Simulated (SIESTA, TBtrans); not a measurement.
# Green-function transport: 5 atomic layers of Ge(001), Ge-terminated, between Pt(100) leads (relaxed at zero bias, lead layers held), part 2 of 3

Aim: how much does the transmission of 5 atomic layers of Ge(001), Ge-terminated, between Pt(100) leads (relaxed at zero bias, lead layers held) hang on the level of theory, and what does each level cost? The current runs along the third cell vector; the first and last atoms are layers of the leads.

SIESTA 5.4.2 and TBtrans 5.4.2; PBE, numerical atomic orbitals (DZP), PseudoDojo norm-conserving files converted to PSML; other levels are named step by step (the session's first sound run).

So far. Step 2 (Relaxation with the leads held): The path lists 9 of the run's 10 geometries; the energy of the last one is missing from the table. From the first geometry to the last the energy changes by -0.408 eV. Step 3 (Bulk run of the lead): SIESTA lists orbital radii in bohr. The longest on the lead's atoms, 6.39 bohr, is 3.38 Å, so two such orbitals overlap up to 6.77 Å; the nearest atoms of layers two apart are 10.12 Å apart.

## (4) Self-consistent junction, 0 V, case PBE, DZP, periodic

This step: PBE, numerical atomic orbitals (DZP), PseudoDojo norm-conserving files converted to PSML; periodic run of the junction (SIESTA 5.4.2).

System of this step: 5 atomic layers of Ge(001), Ge-terminated, between Pt(100) leads as built, then relaxed. The cell holds 31 atoms: 26 Pt and 5 Ge. Cell: a = 3.970 Å, b = 3.970 Å, c = 33.192 Å, α = 90.0°, β = 90.0°, γ = 90.0°. Regions: left electrode layer, 8 atoms (8 Pt); scattering region, 15 atoms (10 Pt and 5 Ge); right electrode layer, 8 atoms (8 Pt). The structure's axis is c.

The junction runs as a periodic cell, and its Hamiltonian is saved for the transmission.

DEV.fdf reads:

```
SystemLabel DEV
NumberOfAtoms 31
NumberOfSpecies 2
%block ChemicalSpeciesLabel
  1 78 Pt
  2 32 Ge
%endblock ChemicalSpeciesLabel
LatticeConstant 1.0 Ang
%block LatticeVectors
  3.970000 0.000000 0.000000
  0.000000 3.970000 0.000000
  0.000000 0.000000 33.192035
%endblock LatticeVectors
AtomicCoordinatesFormat Ang
%block AtomicCoordinatesAndAtomicSpecies
  0.000000 0.000000 0.992500 1
  1.985000 1.985000 0.992500 1
  1.985000 0.000000 2.977500 1
  0.000000 1.985000 2.977500 1
  0.000000 0.000000 4.962500 1
  1.985000 1.985000 4.962500 1
  1.985000 0.000000 6.947500 1
  0.000000 1.985000 6.947500 1
  0.000000 0.000000 8.896893 1
  1.985000 1.985000 8.883061 1
  1.985000 0.000000 10.836361 1
  0.000000 1.985000 10.932402 1
  0.000000 -0.000000 12.463194 2
  1.985000 0.000000 14.123707 2
  1.985000 1.985000 15.604927 2
  -0.000000 1.985000 17.086578 2
  -0.000000 0.000000 18.749866 2
  1.985000 -0.000000 20.285598 1
  -0.000000 1.985000 20.384406 1
  -0.000000 0.000000 22.331207 1
  1.985000 1.985000 22.343436 1
  1.985000 0.000000 24.305020 1
  0.000000 1.985000 24.285480 1
  0.000000 0.000000 26.244535 1
  1.985000 1.985000 26.244535 1
  1.985000 0.000000 28.229535 1
  0.000000 1.985000 28.229535 1
  0.000000 0.000000 30.214535 1
  1.985000 1.985000 30.214535 1
  1.985000 0.000000 32.199535 1
  0.000000 1.985000 32.199535 1
%endblock AtomicCoordinatesAndAtomicSpecies
XC.Functional GGA
XC.Authors PBE
PAO.BasisSize DZP
PAO.EnergyShift 0.01 Ry
PAO.SplitNorm 0.15
Mesh.Cutoff 300 Ry
ElectronicTemperature 300 K
Spin non-polarized
MaxSCFIterations 200
SCF.MustConverge true
SCF.DM.Tolerance 0.0001
SCF.H.Tolerance 0.001 eV
SCF.Mixer.Method Pulay
SCF.Mixer.Weight 0.05
SCF.Mixer.History 10
WriteMullikenPop 1
%block kgrid.MonkhorstPack
  8 0 0 0.0
  0 8 0 0.0
  0 0 2 0.0
%endblock kgrid.MonkhorstPack
%block TS.Elecs
  Left
  Right
%endblock TS.Elecs
%block TS.Elec.Left
  HS ELEC.TSHS
  DM-init bulk
  chemical-potential Left
  semi-inf-direction -A3
  electrode-position 1
  bulk true
  Eta 0.0001 eV
  Out-of-core true
  tbt.Out-of-core false
%endblock TS.Elec.Left
%block TS.Elec.Right
  HS ELEC.TSHS
  DM-init bulk
  chemical-potential Right
  semi-inf-direction +A3
  electrode-position end -1
  bulk true
  Eta 0.0001 eV
  Out-of-core true
  tbt.Out-of-core false
%endblock TS.Elec.Right
%block TS.ChemPots
  Left
  Right
%endblock TS.ChemPots
%block TS.ChemPot.Left
  mu V/2
  contour.eq
    begin
      C-Left
      T-Left
    end
%endblock TS.ChemPot.Left
%block TS.Contour.C-Left
  part circle
  from -120.0 eV + V/2 to -10 kT + V/2
  points 40
  method g-legendre
%endblock TS.Contour.C-Left
%block TS.Contour.T-Left
  part tail
  from prev to inf
  points 10
  method g-fermi
%endblock TS.Contour.T-Left
%block TS.ChemPot.Right
  mu -V/2
  contour.eq
    begin
      C-Right
      T-Right
    end
%endblock TS.ChemPot.Right
%block TS.Contour.C-Right
  part circle
  from -120.0 eV - V/2 to -10 kT - V/2
  points 40
  method g-legendre
%endblock TS.Contour.C-Right
%block TS.Contour.T-Right
  part tail
  from prev to inf
  points 10
  method g-fermi
%endblock TS.Contour.T-Right
TS.Elecs.Neglect.Principal true
TS.Contours.Eq.Pole 2.5 eV
%block TS.Contours.nEq
  neq
%endblock TS.Contours.nEq
%block TS.Contour.nEq.neq
  part line
  from -|V|/2 - 5 kT to |V|/2 + 5 kT
  delta 0.02 eV
  method mid-rule
%endblock TS.Contour.nEq.neq
Diag.ParallelOverK true
SaveElectrostaticPotential true
DM.UseSaveDM true
SolutionMethod diagon
TS.HS.Save true
```

Launch:

```
$ OMP_NUM_THREADS=1 mpirun -n 4 siesta DEV.fdf > periodic.scf0.out
```

What it wrote:

```text
[set-up: chosen lines alone; mixer, timer, moment and ruler lines and repeats of a warning are left out throughout]
                           *  WELCOME TO SIESTA  *
reinit: Reading from file DEV.fdf
reinit: System Label: DEV
Semicore shell(s) with  8 electrons included in the valence for Pt
Semicore shell(s) with 10 electrons included in the valence for Ge
# WARNING: This information might be incomplete!
siesta: System type = bulk
initatomlists: Number of atoms, orbitals, and projectors:     31   584   922
redata: Spin configuration                          = none
redata: Mesh Cutoff                                 =   300.0000 Ry
redata: Max. number of SCF Iter                     =      200
Total number of electrons:   538.000000
siesta: k-grid: Number of k-points = 77
Attempting to read DM from file... Failed...
InitMesh: MESH = 48 x 48 x 360 = 829440
InitMesh: Mesh cutoff (required, used) =   300.000   325.117 Ry
[...]
iscf     Eharris(eV)        E_KS(eV)     FreeEng(eV)     dDmax    Ef(eV) dHmax(eV)
   scf:    1   -99848.462663  -102960.242292  -102960.338148  1.007489  0.234584266.836347
   scf:    2    29267.184888   -64368.031836   -64368.066717 12.944943  0.844231**********
   scf:    3  -100408.969894  -104098.630938  -104098.699359 13.055534 -0.865133121.882587
   scf:    4  -102617.898507  -104074.350481  -104074.433308  0.614352 -0.779991135.394523
   scf:    5  -103236.002593  -103993.263503  -103993.343440  0.366071 -0.903084149.366588
   scf:    6  -104466.318433  -104475.504774  -104475.587536  0.246762 -0.961340 10.338366
   scf:    7  -104478.392371  -104479.232912  -104479.319367  0.073001 -1.071599 14.481652
   scf:    8  -104482.954951  -104490.816374  -104490.924157  0.224009 -1.588264 15.686085
   scf:    9  -104432.046419  -104474.736709  -104474.855466  0.196132 -2.126765 45.774959
   scf:   10  -104315.369745  -104463.575320  -104463.678032  0.163165 -2.281658 43.203143
   scf:   11  -104520.364417  -104509.340080  -104509.441705  0.074228 -2.356332  9.964125
   scf:   12  -104463.006420  -104498.410479  -104498.518272  0.061283 -2.381286 25.327597
   scf:   13  -104493.910220  -104509.373375  -104509.477190  0.053203 -2.431579 11.100640
   scf:   14  -104461.575988  -104498.773731  -104498.882586  0.072939 -2.441716 26.390834
   scf:   15  -104511.215632  -104511.819480  -104511.924976  0.050157 -2.457881  0.775425
   scf:   16  -104511.825572  -104511.836866  -104511.942804  0.003010 -2.460245  0.309807
   scf:   17  -104511.841225  -104511.839970  -104511.946026  0.001929 -2.461768  0.295394
   scf:   18  -104511.840349  -104511.841400  -104511.947995  0.007044 -2.467690  0.312987
   scf:   19  -104511.844480  -104511.844353  -104511.951260  0.003848 -2.469979  0.077162
   scf:   20  -104511.844260  -104511.844520  -104511.951583  0.002274 -2.470394  0.110077
   scf:   21  -104511.844786  -104511.844784  -104511.951857  0.000196 -2.470425  0.042486
   scf:   22  -104511.844865  -104511.844861  -104511.951948  0.000319 -2.470314  0.035026
   scf:   23  -104511.844824  -104511.844856  -104511.951985  0.000370 -2.470911  0.025607
   scf:   24  -104511.844857  -104511.844862  -104511.952026  0.000346 -2.471459  0.014805
   scf:   25  -104511.844814  -104511.844841  -104511.952053  0.000395 -2.472111  0.011755
   scf:   26  -104511.844790  -104511.844819  -104511.952065  0.000293 -2.472512  0.004563
   scf:   27  -104511.844809  -104511.844814  -104511.952066  0.000037 -2.472641  0.002887
   scf:   28  -104511.844805  -104511.844810  -104511.952066  0.000039 -2.472707  0.002445
   scf:   29  -104511.844788  -104511.844799  -104511.952067  0.000059 -2.472922  0.002516
   scf:   30  -104511.844790  -104511.844795  -104511.952068  0.000060 -2.473079  0.001881
   scf:   31  -104511.844790  -104511.844793  -104511.952068  0.000041 -2.473148  0.002177
   scf:   32  -104511.844792  -104511.844792  -104511.952068  0.000058 -2.473182  0.001164
   scf:   33  -104511.844792  -104511.844792  -104511.952068  0.000079 -2.473210  0.001239
   scf:   34  -104511.844791  -104511.844792  -104511.952068  0.000045 -2.473226  0.001182
   scf:   35  -104511.844791  -104511.844791  -104511.952068  0.000041 -2.473237  0.000633
SCF Convergence by DM+H criterion
max |DM_out - DM_in|         :     0.0000414163
max |H_out - H_in|      (eV) :     0.0006332897
SCF cycle converged after 35 iterations
[...]
siesta: E_KS(eV) =          -104511.8448
[...]
Max    0.562985    constrained
[...]
siesta: Final energy (eV):
siesta:  Band Struct. =  -16892.976183
siesta:       Kinetic =   35479.786219
siesta:       Hartree =   60612.942727
siesta:         Edftu =       0.000000
siesta:       Eso     =       0.000000
siesta:    Ext. field =       0.000000
siesta:         Exch. =  -18599.775316
siesta:         Corr. =   -1176.872430
siesta:     Bulk bias =       0.000000
siesta:   Exch.-corr. =  -19776.647746
siesta:  Ion-electron = -159567.483208
siesta:       Ion-ion =  -21260.442782
siesta:       Ekinion =       0.000000
siesta: D3 dispersion =       0.000000
siesta:         Total = -104511.844791
siesta:         Fermi =      -2.473237
siesta: Atomic forces (eV/Ang):
siesta:      1    0.000000   -0.000000    0.053362
siesta:      2    0.000000    0.000000   -0.019239
siesta:      3   -0.000000   -0.000000   -0.006722
siesta:      4   -0.000000   -0.000000    0.090149
siesta:      5   -0.000000    0.000000   -0.055150
siesta:      6   -0.000000    0.000000    0.101112
siesta:      7   -0.000000   -0.000000   -0.319134
siesta:      8   -0.000000   -0.000000   -0.562985
siesta:      9    0.000000    0.000000    0.095489
siesta:     10    0.000000   -0.000000    0.041166
siesta:     11    0.000000    0.000000   -0.025503
siesta:     12    0.000000   -0.000000   -0.024170
siesta:     13   -0.000000    0.000000    0.301958
siesta:     14   -0.000000   -0.000000   -0.085960
siesta:     15   -0.000000    0.000000    0.005584
siesta:     16    0.000000   -0.000000    0.094720
siesta:     17   -0.000000    0.000000   -0.249606
siesta:     18   -0.000000    0.000000    0.033866
siesta:     19    0.000000    0.000000    0.044540
siesta:     20    0.000000   -0.000000   -0.029389
siesta:     21   -0.000000    0.000000    0.042739
siesta:     22   -0.000000    0.000000    0.041276
siesta:     23   -0.000000    0.000000    0.056421
siesta:     24    0.000000   -0.000000    0.325614
siesta:     25   -0.000000    0.000000    0.172189
siesta:     26    0.000000   -0.000000   -0.103383
siesta:     27    0.000000    0.000000   -0.001135
siesta:     28   -0.000000   -0.000000   -0.059074
siesta:     29   -0.000000    0.000000    0.012300
siesta:     30    0.000000   -0.000000    0.031010
siesta:     31   -0.000000   -0.000000   -0.015478
siesta: ----------------------------------------
siesta:    Tot    0.000000   -0.000000   -0.013434
[...]
WARNING: BASIS_ENTHALPY and BASIS_HARRIS_ENTHALPY files are deprecated. They will be removed in future releases.
[...]
Mulliken Atomic Populations:
Atom #   charge [q] valence [e]  Species
     1    -0.000679   18.000679  Pt
     2     0.000163   17.999837  Pt
     3     0.000966   17.999034  Pt
     4     0.000010   17.999990  Pt
     5     0.003718   17.996282  Pt
     6     0.001049   17.998951  Pt
     7    -0.008524   18.008524  Pt
     8    -0.005593   18.005593  Pt
     9    -0.027314   18.027314  Pt
    10    -0.128822   18.128822  Pt
    11     0.209977   17.790023  Pt
    12     0.389358   17.610642  Pt
    13    -0.525015   14.525015  Ge
    14     0.094624   13.905376  Ge
    15    -0.006693   14.006693  Ge
    16     0.093737   13.906263  Ge
    17    -0.524114   14.524114  Ge
    18     0.387092   17.612908  Pt
    19     0.207651   17.792349  Pt
    20    -0.022731   18.022731  Pt
    21    -0.123375   18.123375  Pt
    22    -0.007656   18.007656  Pt
    23    -0.010694   18.010694  Pt
    24     0.000579   17.999421  Pt
    25    -0.001653   18.001653  Pt
    26     0.001470   17.998530  Pt
    27     0.002764   17.997236  Pt
    28    -0.000209   18.000209  Pt
    29     0.000640   17.999360  Pt
    30    -0.000330   18.000330  Pt
    31    -0.000401   18.000401  Pt
--------------------
 Total    -0.000000
[...]
Job completed
Job completed
```

Elapsed: 17 min, on 4 MPI ranks of Arm Neoverse N1, shared host; peak memory 1.4 GiB.

This step gave:

```yaml
free_energy: -104511.9521 eV
fermi_energy: -2.473 eV
orbitals: 584
lead_step: -0.02164 eV
```

This run is periodic; the leads' self-energies come in only at the next step. Counted from each run's Fermi level, the end layer's on-site energies lie 0.022 eV from those of the bulk electrode, a small step on average. The largest force on an atom between the electrode layers is 0.30 eV/Å.

## (5) T(E) at 0 V, case PBE, DZP, periodic

This step: PBE, numerical atomic orbitals (DZP), PseudoDojo norm-conserving files converted to PSML; Hamiltonian of the periodic cell between leads' self-energies (TBtrans 5.4.2).

T(E) comes from the Green function of the saved Hamiltonian with both leads attached, energy by energy.

TBT.fdf reads:

```
TS.Voltage 0 eV
TBT.HS DEV.TSHS
%block TBT.k
  14 0 0 0.0
  0 14 0 0.0
  0 0 1 0.0
%endblock TBT.k
%block TBT.Contour.line
  from -1.02 eV to 1.02 eV
  delta 0.04 eV
  method mid-rule
%endblock TBT.Contour.line
TBT.T.Bulk true
TBT.DOS.Gf true
TBT.T.Eig 0
TBT.Elecs.Eta 0.0001 eV
%include DEV.fdf
```

Launch:

```
$ OMP_NUM_THREADS=1 mpirun -n 4 tbtrans TBT.fdf > periodic.tbt0.out
```

What it wrote:

```text
[set-up: chosen lines alone; mixer, timer, moment and ruler lines and repeats of a warning are left out throughout]
                           *  WELCOME TO TBtrans  *
reinit: Reading from file TBT.fdf
reinit: System Label: DEV
tbt: Number of transport k-points = 100
tbt: Electronic temperature (reference)             =  300.0000 K
tbt: No applied bias
tbt:           >> Electrodes <<
tbt: >> Left
tbt:   Chemical shift                               =    0.000000 eV
tbt:   Electronic temperature                       =  300.000000 K
tbt:   Electrode self-energy imaginary Eta          =  0.1000E-03 eV
tbt: >> Right
tbt:   Chemical shift                               =    0.000000 eV
tbt:   Electronic temperature                       =  300.000000 K
tbt:   Electrode self-energy imaginary Eta          =  0.1000E-03 eV
ts:              >> TBtrans contour <<
 Left principal cell is perfect!
 Right principal cell is perfect!
Region (15): [A]-device
  [ 9 -- 23 ]
  [ 1 -- 8 ]
  [ 9 -- 14 ]
  [ 24 -- 31 ]
  [ 17 -- 23 ]
Region (3): [TRI] device region
tbt: [memory] sum of electrode and sparse: 13.087 MB
tbt: Estimated file size of DEV.TBT.nc: 11.430 MB
[...]
Currents (ensure entire Fermi function window):
Left -> Right, V [V] / I [A]:  0.00000     V /  0.00000     A
Left -> Right, V [V] / P [W]:  0.00000     V /  0.00000     W
```

The job ended after 13 min (4 MPI ranks; peak memory 0.23 GiB).

Numbers from this step:

- transmission at the Fermi level: 0.5442
- open channels of the lead: 4.118
- conductance: 0.5561 G₀
- conductance per area: 2.73e14 S/m²

One spin. The transmission by energy, zero at the Fermi level:

```
energy (eV)  transmission
     -1.000         0.649
     -0.960         0.658
     -0.920         0.650
     -0.800         0.587
     -0.720         0.618
     -0.600         0.608
     -0.520         0.637
     -0.440         0.598
     -0.320         0.656
     -0.280         0.656
     -0.240         0.626
     -0.160         0.618
     -0.040         0.564
      0.000         0.544
      0.040         0.560
      0.160         0.508
      0.240         0.511
      0.320         0.496
      0.440         0.478
      0.480         0.514
      0.520         0.476
      0.600         0.492
      0.720         0.503
      0.800         0.518
      0.920         0.541
      1.000         0.563
```

At the mean Fermi level; k in fractions of b1, b2. Transmission by k, the first 40 of 100 rows:

```
      k1       k2    weight        t
 -0.4286        0    0.0102   0.8296
 -0.3571        0    0.0102   0.8456
 -0.2857        0    0.0102   0.8953
 -0.2143        0    0.0102    1.045
 -0.1429        0    0.0102   0.8531
-0.07143        0    0.0102    1.333
       0        0  0.005102    1.151
     0.5        0  0.005102   0.8297
 -0.4286  0.07143    0.0102     1.12
 -0.3571  0.07143    0.0102    1.164
 -0.2857  0.07143    0.0102   0.9341
 -0.2143  0.07143    0.0102   0.5391
 -0.1429  0.07143    0.0102   0.1034
-0.07143  0.07143    0.0102    0.704
       0  0.07143    0.0102    1.325
 0.07143  0.07143    0.0102    0.704
  0.1429  0.07143    0.0102   0.1034
  0.2143  0.07143    0.0102   0.5391
  0.2857  0.07143    0.0102   0.9341
  0.3571  0.07143    0.0102    1.164
  0.4286  0.07143    0.0102     1.12
     0.5  0.07143    0.0102    1.017
 -0.4286   0.1429    0.0102   0.5976
 -0.3571   0.1429    0.0102   0.2741
 -0.2857   0.1429    0.0102   0.8575
 -0.2143   0.1429    0.0102   0.7846
 -0.1429   0.1429    0.0102   0.5385
-0.07143   0.1429    0.0102   0.1323
       0   0.1429    0.0102    0.877
 0.07143   0.1429    0.0102   0.1323
  0.1429   0.1429    0.0102   0.5385
  0.2143   0.1429    0.0102   0.7846
  0.2857   0.1429    0.0102   0.8575
  0.3571   0.1429    0.0102   0.2741
  0.4286   0.1429    0.0102   0.5976
     0.5   0.1429    0.0102   0.5647
 -0.4286   0.2143    0.0102  0.01128
 -0.3571   0.2143    0.0102   0.1723
 -0.2857   0.2143    0.0102   0.8454
 -0.2143   0.2143    0.0102    1.004
```

Mulliken DOS an atom, one spin over height of the atomic layer and energy from the Fermi level.

Ten even steps from '_' (0.1 states/eV) to '@' (8.0 states/eV), each cell a mean:
```
____________________
____________________
____________________
____________________
____________________
__________@@--::::::
__________..________
____________________
____________________
____________________
..________________..
..________________..
..______________....
..______________....
..__________________
____________________
____________________
____________________
____________________
____________________
____________________
____________________
```
Columns: height of the atomic layer (Å) from 8.89 to 24.3 (not evenly spaced); rows upwards: energy from the Fermi level (eV) from -1 to 1.

One spin. Table of open channels of the lead by energy, zero at the Fermi level:

```
energy (eV)  open channels of the lead
     -1.000                       3.94
     -0.920                       3.94
     -0.800                       3.92
     -0.720                       4.00
     -0.600                       4.26
     -0.520                       4.26
     -0.440                       4.26
     -0.320                       4.53
     -0.240                       4.79
     -0.160                       4.99
     -0.040                       4.44
      0.000                       4.12
      0.040                       3.74
      0.160                       2.80
      0.240                       2.45
      0.320                       2.37
      0.440                       1.87
      0.520                       1.58
      0.600                       1.62
      0.720                       1.78
      0.800                       1.70
      0.920                       1.70
      1.000                       1.70
```

One spin; device region. The density of states, device by energy, zero at the Fermi level; read off at these points:

```
energy (eV)  density of states, device (states/eV)
     -1.000                                   8.03
     -0.920                                   7.00
     -0.880                                   7.05
     -0.800                                   7.07
     -0.720                                   6.81
     -0.640                                   7.10
     -0.600                                   7.28
     -0.520                                   7.73
     -0.440                                   7.28
     -0.360                                   7.57
     -0.320                                   8.18
     -0.240                                   8.96
     -0.160                                   9.63
     -0.120                                   8.50
     -0.040                                   8.87
      0.000                                   8.06
      0.040                                   7.35
      0.080                                   10.0
      0.120                                   7.27
      0.160                                   5.49
      0.240                                   4.85
      0.320                                   4.61
      0.360                                   3.88
      0.440                                   3.72
      0.480                                   57.3
      0.520                                   2.62
      0.600                                   5.65
      0.640                                   2.69
      0.720                                   2.46
      0.800                                   2.17
      0.880                                   2.01
      0.920                                   1.99
      1.000                                   2.20
```

The conductance is 0.556 G0. By hand: With G0 = 2e²/h = 77.48 µS, G = 0.556 × 77.48 µS = 43.1 µS, a resistance of 23.2 kΩ a cell. Per area that is a resistance of 0.00366 Ω µm², or 3.16 fΩ m² once the contact resistance of the lead's 4.101 channels (thermal mean) is taken off.

(Part 2 of 3 ends here.)

[Logs are printed without paths, hosts, clocks, repeated set-up lines and the standing remarks that a program may print on its own settings, such as how far it seeks lower states.]

[Hosts, paths, dates, database ids (printed as entryN), source tags and the programs' standing remarks are cut or masked in the printed files.]

[The hand estimate by Mott's formula is printed only where it lies within 25 % of the full integral.]
